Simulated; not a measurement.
**Molecular dynamics of rock-salt CaO, displaced supercell (64 atoms)**

How do the atoms of rock-salt CaO, displaced supercell (64 atoms) move, and what local order do they keep?

Main program and level: unnamed code; Kohn-Sham DFT, LDA, PAW (set soft_2), plane waves.

**1. The structure**

The cell holds 64 atoms: 32 Ca and 32 O. Its edges and angles: a = 9.622 Å, b = 9.622 Å, c = 9.622 Å, α = 90.0°, β = 90.0°, γ = 90.0°. It derives from CaO (rock-salt), repeated 2×2×2. Rock-salt CaO (a = 4.811 Å), 2 x 2 x 2 conventional cells; every coordinate displaced by a Gaussian of 0.05 Å.

Limits known from the start: Only the Γ point is sampled, in a cell whose shortest periodic width is 10 Å.

**2. Single point at the start**

The forces at the start show how far the geometry lies from a minimum of this functional.

input.yaml reads:

```yaml
crystal:
  lattice:
    - [9.622, 0.0, 0.0]
    - [0.0, 9.622, 0.0]
    - [0.0, 0.0, 9.622]
  atoms:
    - { symbol: Ca, position: [0.00189, 0.00183, 0.00555] }
    - { symbol: O, position: [0.25333, 0.99435, 0.00183] }
    - { symbol: Ca, position: [0.00163, 0.23763, 0.24385] }
    - { symbol: O, position: [0.2419, 0.24336, 0.2458] }
    [... 54 atom lines left out ...]
    - { symbol: Ca, position: [0.50048, 0.75039, 0.74977] }
    - { symbol: O, position: [0.75262, 0.75115, 0.75337] }
    - { symbol: Ca, position: [0.74813, 0.50355, 0.75223] }
    - { symbol: O, position: [0.50221, 0.49394, 0.74628] }
    - { symbol: Ca, position: [0.74586, 0.7497, 0.50566] }
    - { symbol: O, position: [0.50702, 0.74577, 0.50531] }
kpoints:
  mp_grid: { grid: [1, 1, 1] }
hamiltonian:
  xc: lda
scf:
  occupations: { method: fixed }
output:
  forces: true
```

Started as:

```sh
> dft run input.yaml --threads 4 --pin off --max-ram 8192MiB --backend cpu --events-out ev --progress --plain --runs-dir out
```

Run time: 5.5 s. Hardware: 4 threads of Arm Neoverse V2, shared host; peak memory 1 GiB; 20 s of CPU time.

Numbers from this run:

```
free energy            : -74606.9379 eV
free energy per atom   : -1165.7334 eV/atom
SCF cycles             : 9
r.m.s. force component : 0.3858 eV/Å
longest force          : 1.326 eV/Å
Fermi energy           : 7.417 eV
```

The r.m.s. force component of 0.39 eV/Å sets the starting point.

Length of the force by element:

```csv
element,coordination,atoms,mean length of the force (eV/Å),spread,least,most
Ca,all,32,0.681,0.331,0.0893,1.33
O,all,32,0.515,0.234,0.132,1.04
```

**3. Dynamics at 300 K**

A Nosé–Hoover thermostat steers the temperature while disturbing the dynamics little. The time step is 1.0 fs.

Edit input.yaml of step 2 so:

```diff
@@ -15 +15,8 @@
   forces: true
+md:
+  timestep: 1.0
+  n_steps: 610
+  ensemble: nvt_nose_hoover
+  temperature: 300
+  initial_velocities: maxwell_boltzmann
+  seed: 890
```

Run time: 25 min. Hardware: 4 threads; peak memory 1.1 GiB; 1.6 h of CPU time.

The program notes that it switched symmetry off.

Rows from the run:

```csv
time (fs),T (K),potential (meV/atom),conserved (meV/atom)
0.0,300,0.0,0.00
41.0,179,15.7,0.01
81.0,266,7.9,0.00
122.0,257,13.2,0.01
163.0,275,13.5,0.01
203.0,301,12.4,0.01
244.0,306,13.8,0.01
285.0,315,14.6,0.01
325.0,334,14.2,0.01
366.0,326,16.9,0.01
407.0,315,19.3,0.01
447.0,330,17.9,0.01
488.0,331,17.3,0.01
529.0,321,16.9,0.01
569.0,328,12.4,0.01
610.0,299,12.4,0.01
```

Mean square displacement from the first frame to the last: Ca 0.013 Å², O 0.020 Å².

Mean square displacement against time lag:

```csv
time lag (fs),Ca (Å²),O (Å²)
1,2.0e-5,4.0e-5
13,0.00320,0.00647
26,0.0117,0.0219
39,0.0230,0.0376
64,0.0419,0.0469
77,0.0467,0.0414
89,0.0472,0.0340
102,0.0441,0.0260
115,0.0381,0.0197
127,0.0314,0.0171
140,0.0246,0.0190
165,0.0172,0.0323
178,0.0170,0.0372
191,0.0187,0.0365
203,0.0213,0.0319
216,0.0243,0.0260
229,0.0269,0.0225
241,0.0286,0.0224
267,0.0295,0.0264
279,0.0291,0.0279
292,0.0286,0.0293
305,0.0280,0.0306
```

Over the second half of 610 fs the temperature averages 309 K with swings of 26 K r.m.s. The conserved energy stays within 0.02 meV/atom. From first frame to last O has the largest mean square displacement, 0.020 Å² at the end; the farthest move is 0.30 Å. Over this window the atoms only vibrate about their places. The run spans 0.61 ps, too short for its means to be equilibrium values.

**4. Distances and neighbours late in the run**

The g(r) is a mean over the second half; what follows it is taken at the last frame.

Bonds before and after, by the cutoffs listed below:

```csv
pair,bonds before,bonds after,mean before (Å),mean after (Å),spread before (Å),spread after (Å)
Ca-O,192,192,2.407,2.408,0.061,0.085
```

Density 3.34 g/cm³, 13.92 Å³ an atom.

Mean of 14 frames. Pair distribution functions g(r), in bins of 0.2 Å:

```csv
r (Å),total,Ca-Ca,Ca-O,O-O
2.10,0.07,0.00,0.14,0.00
2.30,2.89,0.00,5.78,0.00
2.50,2.65,0.00,5.29,0.00
2.70,0.15,0.00,0.31,0.00
2.90,0.00,0.00,0.00,0.00
3.10,0.07,0.16,0.00,0.10
3.30,2.85,5.66,0.00,5.74
3.50,2.75,5.48,0.00,5.51
3.70,0.08,0.19,0.00,0.14
3.90,0.15,0.00,0.30,0.00
4.10,1.50,0.00,3.00,0.00
4.30,0.88,0.00,1.76,0.00
4.50,0.04,0.03,0.06,0.03
4.70,0.64,1.28,0.00,1.28
4.90,0.75,1.49,0.00,1.52
5.10,0.22,0.07,0.38,0.04
5.30,2.52,0.00,5.04,0.00
5.50,1.83,0.02,3.65,0.01
5.70,0.75,1.36,0.13,1.39
5.90,2.62,5.24,0.00,5.26
6.10,0.51,1.04,0.00,1.00
6.30,0.00,0.01,0.00,0.01
6.50,0.03,0.05,0.00,0.06
6.70,0.68,1.36,0.00,1.34
6.90,0.76,1.41,0.12,1.40
7.10,1.36,0.06,2.67,0.06
7.30,1.73,0.08,3.39,0.06
7.50,1.16,2.12,0.20,2.12
```

Bonds by pair of elements; cutoffs follow the first minimum of g(r), held within bounds set by covalent radii, and pairs that aren't listed don't count as bonded:

```csv
pair A-B,cutoff (Å),bonds,mean length (Å),spread (Å),shortest (Å),B about A,A about B
Ca-O,3.02,192,2.41,0.085,2.17,6,6
```

How many atoms have how many bonded neighbours:

```csv
element,mean,6
Ca,6,32
O,6,32
```

Bond angles, per cent of each kind in bins of 5°:

```csv
angle (°),Ca-O-Ca,O-Ca-O
80–85,3.5,3.3
85–90,35.6,39.2
90–95,37.7,33.5
95–100,3.1,4.0
100–105,0.0,0.0
105–110,0.0,0.0
110–115,0.0,0.0
115–120,0.0,0.0
120–125,0.0,0.0
125–130,0.0,0.0
130–135,0.0,0.0
135–140,0.0,0.0
140–145,0.0,0.0
145–150,0.0,0.0
150–155,0.0,0.0
155–160,0.0,0.0
160–165,0.0,0.0
165–170,0.8,0.6
170–175,5.0,5.6
175–180,14.2,13.8
```

Bond angles (no mean is given where the spread exceeds 20°):

```csv
angle,count,mean (°),spread (°)
Ca-O-Ca,480,-,-
O-Ca-O,480,-,-
```

First main peaks of g(r), for some of the pairs, lie near 3.41 Å (Ca-Ca), 2.39 Å (Ca-O) and 3.39 Å (O-O). With the cutoffs above, all Ca atoms have 6 and all O atoms have 6 bonded neighbours.

**5. Single point at the last frame**

The last frame is solved again with fuller output, to read the electronic structure of a thermally displaced geometry.

input.yaml reads:

```yaml
crystal:
  lattice:
    - [9.622, 0.0, 0.0]
    - [0.0, 9.622, 0.0]
    - [0.0, 0.0, 9.622]
  atoms:
    - { symbol: Ca, position: [0.98955, 0.00265, 0.00513] }
    - { symbol: O, position: [0.25348, 0.9908, 0.00329] }
    - { symbol: Ca, position: [0.00484, 0.24232, 0.24611] }
    - { symbol: O, position: [0.26222, 0.26313, 0.25572] }
    [... 54 atom lines left out ...]
    - { symbol: Ca, position: [0.49998, 0.75202, 0.75511] }
    - { symbol: O, position: [0.74468, 0.75994, 0.74818] }
    - { symbol: Ca, position: [0.7375, 0.50679, 0.74066] }
    - { symbol: O, position: [0.50213, 0.50453, 0.74993] }
    - { symbol: Ca, position: [0.75607, 0.7521, 0.48848] }
    - { symbol: O, position: [0.50167, 0.75325, 0.49418] }
kpoints:
  mp_grid: { grid: [1, 1, 1] }
hamiltonian:
  xc: lda
scf:
  occupations: { method: fixed }
output:
  forces: true
  stress: true
  populations: true
  dos:
    method: { smearing: { sigma: 0.1 } }
    de: 0.1
    projected: { site_lists: { Ca: [Ca], O: [O] } }
  eigenvalues: true
  write_density: true
  write_potential: true
  volumetric_format: npy
```

It took 8.8 s on 4 threads; peak memory 1.1 GiB; 33 s of CPU time.

The run gave:

```yaml
free_energy: -74606.1428 eV
free_energy_per_atom: -1165.7210 eV/atom
scf_cycles: 9
pressure: -5.163 GPa
r_m_s_force_component: 0.4219 eV/Å
longest_force: 1.63 eV/Å
fermi_energy: 7.4 eV
spacing_of_highest_filled_and_lowest_empty_level: 3.334 eV
spilling_of_the_projection: 0.02058
```

Length of the force by element:

```csv
element,coordination,atoms,mean length of the force (eV/Å),spread,least,most
Ca,all,32,0.710,0.308,0.154,1.63
O,all,32,0.615,0.301,0.0952,1.40
```

Density of states as counts of states in windows of 1 eV (from the Fermi level), total and the larger projections:

```csv
from (eV),to (eV),total,O p,Ca s
-14,-13,3.4,0.0,0.0
-13,-4,0.0,0.0,0.0
-4,-3,0.3,0.2,0.1
-3,-2,32.4,25.6,5.1
-2,-1,99.4,89.7,1.9
-1,0,58.7,55.4,0.1
0,1,1.2,1.2,0.0
1,3,0.0,0.0,0.0
3,4,6.0,0.0,0.0
4,5,14.0,0.1,1.4
```

With fixed occupations the program's Fermi level is the highest filled level; weight inside the gap is the broadening of levels at its edges.

Between -26 and -14 eV lie 253 more states.

The stored curve holds about 448 of the 512 electrons; the rest, give or take the few that broadening carries across the Fermi level, lie in deeper levels below its range.

The levels nearest the highest filled one (over half full), pooled over k-points and spins:

```csv
level less the highest filled one (eV),occupation
-0.254,2
-0.251,2
-0.240,2
-0.0532,2
-0.0172,2
0,2
3.33,0
3.35,0
3.36,0
4.29,0
4.32,0
4.36,0
```

**6. What came out**

| Item | Value |
| --- | --- |
| mean temperature, second half | 309 K |
| temperature swing, second half | 26.4 K |
| slope of the conserved energy against time, by least squares | 0.0187 meV/atom/ps |
| free energy per atom | -1165.7210 eV/atom |
| density | 3.345 g/cm³ |
| pressure | -5.163 GPa |
| r.m.s. force component | 0.4219 eV/Å |
| gap (highest filled to lowest empty level) | 3.334 eV |
| wall time of the 3 DFT runs | 25 min |

**Reading.** Over the second half of 610 fs the temperature averages 309 K with swings of 26 K r.m.s. The conserved energy stays within 0.02 meV/atom. The run spans 0.61 ps, too short for its means to be equilibrium values. With the cutoffs above, all Ca atoms have 6 and all O atoms have 6 bonded neighbours. Between filled and empty levels lie 3.33 eV at Γ alone; the mesh holds the band edges only if they fold onto it, so the gap at this level can be narrower or closed, while local or semilocal functionals tend to narrow gaps against experiment.

Caveats: The pressure of -5.2 GPa is that of one thermal frame at a volume set beforehand, without the kinetic term.

[Logs are printed without paths, hosts, clocks, repeated set-up lines and the standing remarks that a program may print on its own settings, such as how far it seeks lower states.]

[Hosts, paths, dates, database ids (printed as entryN), source tags and the programs' standing remarks are cut or masked in the printed files.]
